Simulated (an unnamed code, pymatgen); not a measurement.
## An unknown phase: cell and symmetry from its lines

The list is the powder pattern of one crystalline phase, taken with neutrons of λ = 1.594 Å. It contains Cr and Ca.

The pattern is calculated, not measured: kinematic powder neutron diffraction, constant wavelength, bound coherent scattering lengths of natural elements, Lorentz factor 1/(sin² θ cos θ), nuclear scattering alone (pymatgen; isotropic B of 0.36 Å² (Cr) and 0.44 Å² (Ca)). Listed are lines of intensity 2 or more between 5° and 80°.

| 2θ (°) | I |
| --- | --- |
| 24.436 | 2.3 |
| 28.945 | 7.9 |
| 39.732 | 99.3 |
| 43.006 | 100.0 |
| 52.673 | 2.6 |
| 53.678 | 18.9 |
| 53.850 | 2.5 |
| 59.979 | 47.7 |
| 64.248 | 8.0 |
| 69.824 | 5.0 |
| 70.267 | 3.3 |
| 71.119 | 12.0 |
| 76.609 | 65.6 |
| 78.824 | 37.0 |

**Task.** Index the lines, give the cell and say what the absences tell of the space group.

A cell with hexagonal axes accounts for every line: 1/d² = 4(h² + hk + k²)/(3a²) + l²/c². Least squares over the listed lines gives 4/(3a²) = 0.070508 and 1/c² = 0.027822 Å⁻².

| 2θ (°) | 1/d² obs | hkl | 1/d² calc |
| --- | --- | --- | --- |
| 24.436 | 0.07051 | 100 | 0.07051 |
| 28.945 | 0.09833 | 101 | 0.09833 |
| 39.732 | 0.18180 | 102 | 0.18179 |
| 43.006 | 0.21152 | 110 | 0.21152 |
| 52.673 | 0.30985 | 201 | 0.30985 |
| 53.678 | 0.32090 | 103 | 0.32090 |
| 53.850 | 0.32281 | 112 | 0.32281 |
| 59.979 | 0.39332 | 202 | 0.39332 |
| 64.248 | 0.44515 | 004 | 0.44515 |
| 69.824 | 0.51565 | 104 | 0.51565 |
| 70.267 | 0.52137 | 211 | 0.52138 |
| 71.119 | 0.53242 | 203 | 0.53243 |
| 76.609 | 0.60484 | 212 | 0.60484 |
| 78.824 | 0.63458 | 300 | 0.63457 |

Cell: a = 4.3486 Å, c = 5.9953 Å; volume 98.2 Å³.

In the true structure no condition holds for general hkl: the lattice is primitive. Further conditions: hhl: l=2n (conditions on zones mark glide planes, those on rows screw axes). Absences alone leave P31c, P-31c, P6_3mc, P-62c and P6_3/mmc; intensities must choose among them.

The lines alone don't give the cell's content. In the model, 2 formula units of CaCr2 fill the cell, 16.4 Å³ a site, density 4.87 g/cm³.

The structure behind the pattern is CaCr2 in P6_3/mmc (no. 194):

```csv
site,atom,x,y,z
4f,Cr,2/3,1/3,0.0419
2b,Ca,0,0,1/4
```

The structure is made up (other elements in a known structure type) and was relaxed with DFT (PBEsol) in that symmetry; it need not be stable.

Wall times of the underlying runs (CaCr2), all on 4 threads of Arm Neoverse V2, shared host:

| program | run | level | atoms | k-mesh | cutoff | wall time |
| --- | --- | --- | --- | --- | --- | --- |
| pymatgen | neutron powder pattern | – | – | – | – | 1.2 s |
| unnamed code | cell relaxation | PBEsol, spin-polarised | 6 | 7×7×4 | 420 eV | 38 s |

[Logs are printed without paths, hosts, clocks, repeated set-up lines and the standing remarks that a program may print on its own settings, such as how far it seeks lower states.]

[A formula made up here can match a known compound.]
